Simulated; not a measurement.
**CaCoO2 in a distorted infinite layer structure: Hubbard U from linear response**

Wanted: U for Co in CaCoO2 in a distorted infinite layer structure without fitting to experiment.

Main program and level: unnamed code; functionals named at each step; plane waves, U on orthogonalised atomic orbitals unless named otherwise, collinear spin, no spin–orbit coupling.

In doubt: warnings of the run leave room for a lower electronic state (in some of the runs), so energies may not be the lowest and differences between runs may mislead.

## (1) Starting point

It takes space group C2/m (No. 12, monoclinic). Conventional cell: a = 5.421 Å, b = 5.314 Å, c = 3.107 Å, α = 90.00°, β = 90.44°, γ = 90.00°. Nearest to Ca lie 8 O at 2.45 to 2.46 Å. Co has 4 O at 1.90 Å nearest. O has 2 Co at 1.90 Å and 4 Ca at 2.45 to 2.46 Å nearest. infinite layer prototype, lattice guessed from radii. Farther neighbours and most contacts between anions are not listed.

Coordinates:

```cif
data_structure
_symmetry_space_group_name_H-M 'P 1'
_symmetry_Int_Tables_number 1
_cell_length_a 3.7953
_cell_length_b 3.7953
_cell_length_c 3.1067
_cell_angle_alpha 89.687
_cell_angle_beta 90.313
_cell_angle_gamma 91.145
_cell_volume 44.74
loop_
_atom_site_label
_atom_site_type_symbol
_atom_site_fract_x
_atom_site_fract_y
_atom_site_fract_z
_atom_site_occupancy
Ca1 Ca 0.50000 0.50000 0.50000 1
Co2 Co 0.00000 0.00000 0.00000 1
O3 O 0.50000 0.00000 0.00000 1
O4 O 0.00000 0.50000 0.00000 1
```

This cell was built for the study (infinite layer prototype, lattice guessed from radii), not taken from an experiment; the compound need not form in this structure.

The parent cell was relaxed beforehand under LDA with U = 3.5 eV on Co d, ortho-atomic projectors, from parallel moments.

## (2) Choosing the state

The response depends on the magnetic state, so a state is chosen first, with a typed U.

3 starts were run under PBEsol with U = 3.43 eV on Co d, ortho-atomic projectors; the lowest per atom is taken, and its run is shown. Energies are taken at zero occupation width.

Input file input.yaml:

```yaml
crystal:
  lattice:
    - [7.590231982, -0.075792708, -0.020689658]
    - [3.757219636, 3.757219637, 0.0]
    - [-0.008444758, 0.008444758, 3.106713965]
  atoms:
    - { symbol: Ca, position: [0.0, 0.5, 0.5] }
    - { symbol: Ca, position: [0.5, 0.5, 0.5] }
    - { symbol: Co, position: [0.0, 0.0, 0.0], spin: 3.0 }
    - { symbol: Co, position: [0.5, 0.0, 0.0], spin: -3.0 }
    - { symbol: O, position: [0.25, 0.0, 0.0] }
    - { symbol: O, position: [0.75, 0.0, 0.0] }
    - { symbol: O, position: [0.75, 0.5, 0.0] }
    - { symbol: O, position: [0.25, 0.5, 0.0] }
magnetization:
  spin_polarized: true
kpoints:
  mp_grid: { grid: [7, 7, 8] }
hamiltonian:
  xc: pbesol
  hubbard:
    sites: [{ species: Co, l: d, u_eff: 3.43 }]
    projectors: ortho-atomic
scf:
  occupations: { method: fermi_dirac, width: 0.05 }
output:
  eigenvalues: true
  write_density: true
  write_potential: true
  elf: true
  volumetric_format: npy
```

On the command line:

```bash
$ dft run input.yaml --threads 4 --pin off --max-ram 8192MiB --backend cpu --events-out ev --progress --plain --runs-dir out
```

Numbers of over 12 decimals in the logs are rounded to 6 here.

What it wrote:

```text
Engine: dft, aarch64-unknown-linux-gnu
Pseudopotentials: kind: paw
Pseudopotential: Ca, paw, valence charge 10, recommended cutoff 420 eV (normal), Ca.paw
Pseudopotential: Co, paw, valence charge 17, recommended cutoff 420 eV (normal), Co.paw
Pseudopotential: O, paw, valence charge 6, recommended cutoff 420 eV (normal), O.paw
Functional definition: PBEsol
  exchange = pbesol_x
  correlation = pbesol_c
Crystal: 8 atoms, lattice volume = 89.481 Å³
Basis set: ecut = 420 eV, 1757 PW (Γ)
Bands: 51, of which v1, the nominal top of the filled ones, is band 39 counted from 1 (38 counted from 0)
Symmetry: 4 space group operations
Space group: P2/m (ITA 10), of the structure as read, at distance tolerance 4.5e-5 Å
Magnetic group: BNS 10.49 (UNI 56), of the structure as read, at distance tolerance 4.5e-5 Å
k-points: 116 of 392
Non-local potential: Ca, projectors of the file, l = 0: 3, l = 1: 2, l = 2: 2
Non-local potential: Co, projectors of the file, l = 0: 3, l = 1: 2, l = 2: 3, l = 3: 1
Non-local potential: O, projectors of the file, l = 0: 2, l = 1: 2, l = 2: 1
PAW form: soft (Blöchl's): semilocal exchange-correlation on the pseudo side does not see the compensation charge
PAW frozen core: Ca, regenerated for the run's functional, and the local potential with it (the file was generated under x = pbe(κ = 0.804, μ = 0.219515), c = pbe(β = 0.066725))
PAW frozen core: Co, regenerated for the run's functional, and the local potential with it (the file was generated under x = pbe(κ = 0.804, μ = 0.219515), c = pbe(β = 0.066725))
[...]
Per-site moments (μB) at R_I (Å): [(0.0017379, 1.008882), (-0.0017379, 1.008882), (2.280844, 0.782785), (-2.280844, 0.782785), (-5.273439997057686e-16, 0.782785), (9.03150980931693e-16, 0.782785), (-3.818579012663123e-17, 0.782785), (2.3918351227971824e-17, 0.782785)]
Free energy (F): -16018.402024 eV
Harris-Foulkes:  -16018.402024 eV  (|F-HF|=3.88e-9)
Internal energy: -16018.401936 eV  (E = F + TS)
E sigma→0 (E₀):  -16018.401980 eV
Entropy (-TS):   -0.000088 eV (-0.011 meV/atom)
Fermi energy:    12.070165 eV
--- Per-component energies (eV) ---
  E_band       = -857.984862
  E_kinetic    = 2158.897314
  E_local      = -9616.781246  (includes V_loc(G=0)·N_el)
  E_nonlocal   = 1249.694594
  E_hartree    = 3872.056440
  E_xc         = -878.626472
  E_vxc        = -1123.884935  (∫ρ·V_xc dr)
  E_hubbard    = 2.099094  (on-site DFT+U / exact-exchange correction)
  E_vhub       = -21.126776  (the Hubbard potential's part of the band-sum identity)
  E_paw        = -5251.817847  (= ΣΔE_a)
  E_vpaw       = -1248.907945  (= ΣTr[D̂ρ^β])
  E_aug_tail   = 0.009905  (compensation charges beyond the density's cutoff)
  E_ewald      = -7554.689298
  E_core_change = 0.755579  (= ΣΔE_core)
  E_smearing   = -0.000088  (= −TS)
  E_closure    = -0.000000  (closes the sum)
  Σ components = -16018.402024   (vs F -16018.402024, Δ=0.00e0)
--- Band table (eV; the first three rows and the last of 232) ---
  k-point 0 ↑: bands = [... 35 lower, 9.8414, 10.0278, 10.3265, 11.0682, 12.7277, 13.7629, 13.9266, 15.5482, ... 8 higher]
  k-point 1 ↑: bands = [... 35 lower, 9.7825, 10.0849, 10.3394, 11.0267, 12.8770, 13.7092, 14.2126, 15.5568, ... 8 higher]
  k-point 2 ↑: bands = [... 35 lower, 9.7492, 10.2261, 10.3593, 10.9354, 13.1048, 13.5820, 14.8756, 15.3225, ... 8 higher]
  k-point 115 ↓: bands = [... 35 lower, 9.6983, 9.7143, 10.9983, 11.7116, 13.3438, 13.6118, 14.3563, 14.7168, ... 8 higher]
Occupation matrices written to <dir>
[key lines of the parts left out:]
SCF converged after 28 iterations
Magnetization: 0.0000 μB (39.0000 up, 39.0000 down)
```

It took 2.5 min on 4 threads of Arm Neoverse V1, shared host; peak memory 4.9 GiB; 9.8 min of CPU time.

In the SCF lines HF is the Harris–Foulkes energy and dr2 the Hartree energy of the density residual, in eV; the loop may stop once dr2 is under the threshold and the program's other checks hold. Hψ counts applications of the Hamiltonian.

```
                       start  atoms        final state  energy (meV an atom)
                  parallel +      4      ferromagnetic                  20.6
compensated q=(1/2,1/2,0) +−      8  antiferromagnetic                   0.0
  compensated q=(0,1/2,0) +−      8  antiferromagnetic                  20.3
```

Spin moment in the sphere by atom:

```
atom  spin moment in the sphere (μB)
 Ca1                            0.00
 Ca2                            0.00
 Co3                            2.28
 Co4                           -2.28
  O5                            0.00
  O6                            0.00
  O7                            0.00
  O8                            0.00
```

Spin density of the compensated q=(1/2,1/2,0) +− start:

Spin density in the ab plane at fractional z = 0.000, with atoms of Co and O within 0.2 Å of it.

Ten even steps from '0' (-8.44 × 1e0 e/Å³) to '9' (7.37 × 1e0 e/Å³), each cell a mean:
```
975555555421455555556
665555555544455555555
555555555555555555555
555555555555555555555
555555555555555555555
555555555555555555555
555555555555555555555
555555555555555555555
555555555555555555555
555555555555555555555
555555555555555555555
555555555455555555555
655555554334555555567
965555555302455555559
```
Columns run along a (7.6 Å), rows up along b (5.3 Å). Atoms in or near the plane, at fractional coordinates: Co at (0.00, 0.00), Co at (0.50, 0.00), O at (0.25, 0.00), O at (0.75, 0.00), O at (0.75, 0.50), O at (0.25, 0.50).

## (3) PBE, q-mesh 2×2×2, isotropic strain to volume × 1.04

A change of volume alters both the overlap and the screening, so U need not stay put.

The cell differs from that of the last finished run.

Input file input.yaml:

```yaml
crystal:
  lattice:
    - [7.6901149097, -0.0767900949, -0.0209619216]
    - [3.8066624064, 3.8066624074, 0.0]
    - [-0.008555886, 0.008555886, 3.1475964686]
  atoms:
    - { symbol: Ca, position: [0.0, 0.5, 0.5] }
    - { symbol: Ca, position: [0.5, 0.5, 0.5] }
    - { symbol: Co, position: [0.0, 0.0, 0.0], spin: 2.5 }
    - { symbol: Co, position: [0.5, 0.0, 0.0], spin: -2.5 }
    - { symbol: O, position: [0.25, 0.0, 0.0] }
    - { symbol: O, position: [0.75, 0.0, 0.0] }
    - { symbol: O, position: [0.75, 0.5, 0.0] }
    - { symbol: O, position: [0.25, 0.5, 0.0] }
magnetization:
  spin_polarized: true
kpoints:
  mp_grid: { grid: [4, 8, 6] }
hamiltonian:
  xc: pbe
  hubbard:
    sites: [{ species: Co, l: d, u_eff: linear-response }]
    projectors: ortho-atomic
    lr: { qmesh: [2, 2, 2] }
scf:
  occupations: { method: fermi_dirac, width: 0.05 }
output:
  eigenvalues: true
```

What it wrote:

```text
[... 5 set-up lines as in the run before ...]
Functional definition: PBE
  parameter kappa = 0.804
  parameter beta = 0.066725
  exchange = pbe_x(kappa = kappa, mu = beta*pi^2/3)
  correlation = pbe_c(beta = beta)
davidson cushion auto → off  (block headroom 11 ≥ Hubbard manifold empty extent 3; pin scf.eigensolver.cushion to override)
LR-U cycle 1: input U_eff = [0.000, 0.000] eV
Crystal: 8 atoms, lattice volume = 93.060 Å³
Basis set: ecut = 420 eV, 1809 PW (Γ)
Bands: 50, of which v1, the nominal top of the filled ones, is band 39 counted from 1 (38 counted from 0)
[... 2 set-up lines as in the run before ...]
Magnetic group: BNS 10.49 (UNI 56), of the structure as read, at distance tolerance 4.5e-5 Å
k-points: 66 of 192
[... 4 set-up lines as in the run before ...]
PAW one-centre angular grid: Ca, 110 points (default); XC on 64 Gauss nodes
PAW one-centre angular grid: Co, 590 points (default); XC on 64 Gauss nodes
PAW one-centre angular grid: O, 110 points (default); XC on 64 Gauss nodes
[...]
SCF iter  43: F=—  HF=-16160.129179 eV  |F-HF|=—  |Δ(HF+E_count)|=  1.66e-10  Δρ=1.72e-7 (↑1.72e-7 ↓1.72e-7)  dr2=2.27e-11  dr2_m=1.15e-11  M=0.000 μB ∫|m|=1.737 μB  β_m=0.99  ethr=1.91e-12 (applied; sched 1.00e-12)  ⟨swp⟩=3.0  Hψ=6431  notcnv=0
SCF iter  44: F=-16160.129179 eV  HF=-16160.129179 eV  |F-HF|=5.46e-12  |Δ(HF+E_count)|=  2.18e-11  Δρ=5.57e-8 (↑5.57e-8 ↓5.57e-8)  dr2=4.07e-12  dr2_m=9.84e-13  M=0.000 μB ∫|m|=1.737 μB  ethr=1.70e-12 (applied; sched 1.00e-12)  ⟨swp⟩=2.0  Hψ=5970  notcnv=0
The SCF converged. Along the directions that its mixing steps explored, a Ritz value of the dielectric operator 1 − χ₀K read negative at each of the last 4 readings (its real part and the size of its imaginary part sum to between -0.051 and -0.048).
SCF 1 converged in 44 iterations: F = -16160.129179 eV  dr2 = 4.07e-12
[...]
LR-U reference ψ shed before the perturbed-orbit SCFs — 0.18 GiB of wavefunction and exchange-operator storage released
NSCF: frozen V_eff on 66 k-points
NSCF: frozen V_eff on 66 k-points
DFPT response loops at q = (0, 0, 0) (fractional): preconditioner auto → Kerker (q_TF=auto, 2.649 Å⁻¹) (partly filled bands, converged f_vac=0.000); β = 1.00, the filter's whole step (`scf.mixing.beta` (0.30) is not read by the response loops under this deck's `scf.mixing.preconditioner`; to damp them name `kerker` or `kerker_dos`, under which they read `scf.mixing.beta`, and type it under 1.00, their step now; both keys bind the ground state too); Broyden in place of MSR1
NSCF: frozen V_eff on 132 k-points
DFPT response loops at q = (0, 0, -0.5) (fractional): mixed as the last ones told, above
NSCF: frozen V_eff on 132 k-points
DFPT response loops at q = (0, -0.5, 0) (fractional): mixed as the last ones told, above
NSCF: frozen V_eff on 132 k-points
DFPT response loops at q = (0, -0.5, -0.5) (fractional): mixed as the last ones told, above
NSCF: frozen V_eff on 132 k-points
DFPT response loops at q = (-0.5, 0, 0) (fractional): mixed as the last ones told, above
NSCF: frozen V_eff on 132 k-points
DFPT response loops at q = (-0.5, 0, -0.5) (fractional): mixed as the last ones told, above
```

It took 13 min on 4 threads; peak memory 1.6 GiB.

The run was stopped unfinished when the time set aside for it ran out, so what it printed is not taken as a result.

## (4) PBE, q-mesh 2×2×2, from U = 4.5 eV

The response is now measured on a state that already has a U. Where the value that comes out equals the one put in, U is self-consistent.

Changes to input.yaml since step 3:

```diff
@@ -2,5 +2,5 @@
   lattice:
-    - [7.6901149097, -0.0767900949, -0.0209619216]
-    - [3.8066624064, 3.8066624074, 0.0]
-    - [-0.008555886, 0.008555886, 3.1475964686]
+    - [7.590231982, -0.075792708, -0.020689658]
+    - [3.757219636, 3.757219637, 0.0]
+    - [-0.008444758, 0.008444758, 3.106713965]
   atoms:
@@ -21,3 +21,3 @@
   hubbard:
-    sites: [{ species: Co, l: d, u_eff: linear-response }]
+    sites: [{ species: Co, l: d, u_eff: linear-response, starting_u: 4.5 }]
     projectors: ortho-atomic
```

What it wrote:

```text
[...]
LR-U cycle 1: input U_eff = [4.500, 4.500] eV
Crystal: 8 atoms, lattice volume = 89.481 Å³
Basis set: ecut = 420 eV, 1757 PW (Γ)
Bands: 50, of which v1, the nominal top of the filled ones, is band 39 counted from 1 (38 counted from 0)
[... 1 set-up line as in the run before ...]
[...]
k-points: 66 of 192
[...]
Starting moments: Σ|m| = 5 μB on 2 of 8 sites
[...]
SCF iter  32: F=-16156.621485 eV  HF=-16156.621485 eV  |F-HF|=0.00e0  |Δ(HF+E_count)|=    0.00e0  Δρ=5.23e-8 (↑5.23e-8 ↓5.23e-8)  dr2=6.07e-12  dr2_m=1.56e-13  M=0.000 μB ∫|m|=5.336 μB  ethr=1.70e-12 (applied; sched 1.00e-12)  ⟨swp⟩=2.0  Hψ=5875  notcnv=0
SCF 1 converged in 32 iterations: F = -16156.621485 eV  dr2 = 6.07e-12
[...]
NSCF: frozen V_eff on 66 k-points
[...]
LR-U cycle 1: largest |computed − input| of the U and V asked for = 1.7327 eV
LR-U result after 1 cycle(s), on the 2×2×2 q mesh at shift [0, 0, 0]:
  orbit [2]: n₀ = 7.3535, χ₀ = -0.1581 eV⁻¹, χ = -0.0795 eV⁻¹, U = 6.233 eV, projected Ū = 6.233 eV over the magnetic orbit of site 2 (written back: yes)
[...]
q = [0.0000, 0.0000, 0.0000], weight 0.1250: sites [2] shifted on 66 pairs of k-points with 50 bands, 8 passes, the loops' stops and last bands leave some 2.6e-5 eV⁻¹ in χ
[...]
SCF 2 converged in 24 iterations: F = -16155.756213 eV  dr2 = 2.17e-8
Symmetry: 2 space group operations
k-points: 100 of 192
[...]
SCF converged after 24 iterations
Magnetization: 0.0000 μB (39.0000 up, 39.0000 down)
Absolute magnetization: 5.4343 μB (∫|ρ↑−ρ↓|, with the PAW one-centre terms)
[...]
Per-site moments (μB) at R_I (Å): [(0.00167287, 1.008882), (-0.00167287, 1.008882), (2.378592, 0.782785), (-2.378592, 0.782785), (-5.314670627675537e-16, 0.782785), (9.220918810911293e-16, 0.782785), (-3.90300143920273e-17, 0.782785), (5.177031903225886e-17, 0.782785)]
Free energy (F): -16155.756213 eV
[...]
Internal energy: -16155.756208 eV  (E = F + TS)
E sigma→0 (E₀):  -16155.756211 eV
Entropy (-TS):   -0.000005 eV (-0.001 meV/atom)
Fermi energy:    12.091178 eV
[...]
--- Band table (eV; the first three rows and the last of 132) ---
  k-point 0 ↑: bands = [... 35 lower, 10.1495, 10.2634, 10.3676, 10.6535, 13.2683, 14.7047, 15.3667, 15.9112, ... 7 higher]
  k-point 1 ↑: bands = [... 35 lower, 10.0464, 10.2990, 10.4514, 10.5545, 13.8514, 14.8791, 15.2634, 16.1212, ... 7 higher]
  k-point 2 ↑: bands = [... 35 lower, 9.9016, 10.3324, 10.3883, 10.6576, 13.7081, 15.0208, 15.0641, 15.9108, ... 7 higher]
  k-point 65 ↓: bands = [... 35 lower, 9.4940, 9.5468, 10.1900, 11.5770, 14.9368, 14.9680, 14.9750, 15.1386, ... 7 higher]
Occupation matrices written to <dir>
```

Elapsed: 8.2 min, on 4 threads; peak memory 2.5 GiB.

The response of each shell:

```
site  electrons  χ₀ (1/eV)  χ (1/eV)  U (eV)
 Co3      7.353    -0.1581  -0.07953    6.23
 Co4      7.353    -0.1581  -0.07953    6.23
```

For Co3 the on-site elements alone give 1/χ₀ − 1/χ = 6.25 eV, the inverses of the full matrices 6.23 eV, and the program reports 6.23 eV. The state, moments and gap printed next belong to the closing SCF at this U.

Read from the output:

| Property | Result |
| --- | --- |
| magnetization | 0 μB |
| final state | antiferromagnetic |
| largest moment | 2.379 μB |

U on Co is 6.23 eV.

## (5) PBE, q-mesh 2×2×2, 0.25 electrons a magnetic atom

Added charge changes the screening, and the filling of the shell where it goes there.

Changes to input.yaml since step 4:

```diff
@@ -16,2 +16,3 @@
   spin_polarized: true
+total_charge: -0.5
 kpoints:
@@ -21,3 +22,3 @@
   hubbard:
-    sites: [{ species: Co, l: d, u_eff: linear-response, starting_u: 4.5 }]
+    sites: [{ species: Co, l: d, u_eff: linear-response }]
     projectors: ortho-atomic
@@ -25,3 +26,3 @@
 scf:
-  occupations: { method: fermi_dirac, width: 0.05 }
+  occupations: { method: fermi_dirac, width: 0.1 }
 output:
```

What it wrote:

```text
[... 10 set-up lines as in the run before ...]
davidson cushion auto → off  (block headroom 11 ≥ Hubbard manifold empty extent 3; pin scf.eigensolver.cushion to override)
LR-U cycle 1: input U_eff = [0.000, 0.000] eV
Crystal: 8 atoms, lattice volume = 89.481 Å³
Basis set: ecut = 420 eV, 1757 PW (Γ)
Bands: 51, of which v1, the nominal top of the filled ones, is band 39 counted from 1 (38 counted from 0)
[... 2 set-up lines as in the run before ...]
Magnetic group: BNS 10.49 (UNI 56), of the structure as read, at distance tolerance 4.5e-5 Å
k-points: 66 of 192
[... 7 set-up lines as in the run before ...]
[...]
The SCF converged. Along the directions that its mixing steps explored, a Ritz value of the dielectric operator 1 − χ₀K read negative at each of the last 4 readings (its real part and the size of its imaginary part sum to between -0.70 and -0.45).
SCF 1 converged in 68 iterations: F = -16154.272706 eV  dr2 = 3.60e-12
[...]
LR-U reference ψ shed before the perturbed-orbit SCFs — 0.18 GiB of wavefunction and exchange-operator storage released
NSCF: frozen V_eff on 66 k-points
NSCF: frozen V_eff on 66 k-points
DFPT response loops at q = (0, 0, 0) (fractional): preconditioner auto → Kerker (q_TF=auto, 2.669 Å⁻¹) (partly filled bands, converged f_vac=0.000); β = 1.00, the filter's whole step (`scf.mixing.beta` (0.30) is not read by the response loops under this deck's `scf.mixing.preconditioner`; to damp them name `kerker` or `kerker_dos`, under which they read `scf.mixing.beta`, and type it under 1.00, their step now; both keys bind the ground state too); Broyden in place of MSR1
NSCF: frozen V_eff on 132 k-points
DFPT response loops at q = (0, 0, -0.5) (fractional): mixed as the last ones told, above
NSCF: frozen V_eff on 132 k-points
DFPT response loops at q = (0, -0.5, 0) (fractional): mixed as the last ones told, above
NSCF: frozen V_eff on 132 k-points
DFPT response loops at q = (0, -0.5, -0.5) (fractional): mixed as the last ones told, above
NSCF: frozen V_eff on 132 k-points
DFPT response loops at q = (-0.5, 0, 0) (fractional): mixed as the last ones told, above
NSCF: frozen V_eff on 132 k-points
DFPT response loops at q = (-0.5, 0, -0.5) (fractional): mixed as the last ones told, above
NSCF: frozen V_eff on 132 k-points
DFPT response loops at q = (-0.5, -0.5, 0) (fractional): mixed as the last ones told, above
NSCF: frozen V_eff on 132 k-points
DFPT response loops at q = (-0.5, -0.5, -0.5) (fractional): mixed as the last ones told, above
```

Run time: 9.8 min. Hardware: 4 threads; peak memory 1.6 GiB.

The run was stopped unfinished when the time set aside for it ran out, so what it printed is not taken as a result.

## (6) All values together

3 further runs (PBE, q-mesh 2×2×2, isotropic strain to volume × 0.92, PBE, q-mesh 2×2×2, from U = 1.5 eV and LDA, q-mesh 2×2×2) did not converge, ran out of time or were refused, and are not shown.

## (7) What came out

```yaml
u_co: 6.23 eV
```

What this shows: Linear response puts U for Co in CaCoO2 in a distorted infinite layer structure at 6.2 eV (PBE, q-mesh 2×2×2, from U = 4.5 eV); no second recipe is at hand, so this account does not test its convergence. The magnetic states on which the responses were measured: chosen order; 3 starts finished among the 3 run to choose the order. The cell was built from a prototype and relaxed; a distortion that needs a larger cell, or another structure that the compound may prefer, is not captured.

[Logs and program files are shortened in this print: banners, set-up blocks, solver, clock and traceback lines can be left out without a mark of their own.]

[Logs are printed without paths, hosts, clocks, repeated set-up lines and the standing remarks that a program may print on its own settings, such as how far it seeks lower states.]

[Hosts, paths, dates, database ids (printed as entryN), source tags and the programs' standing remarks are cut or masked in the printed files.]

[Where a cell is said to come from a database of computed structures, the database is the Materials Project.]
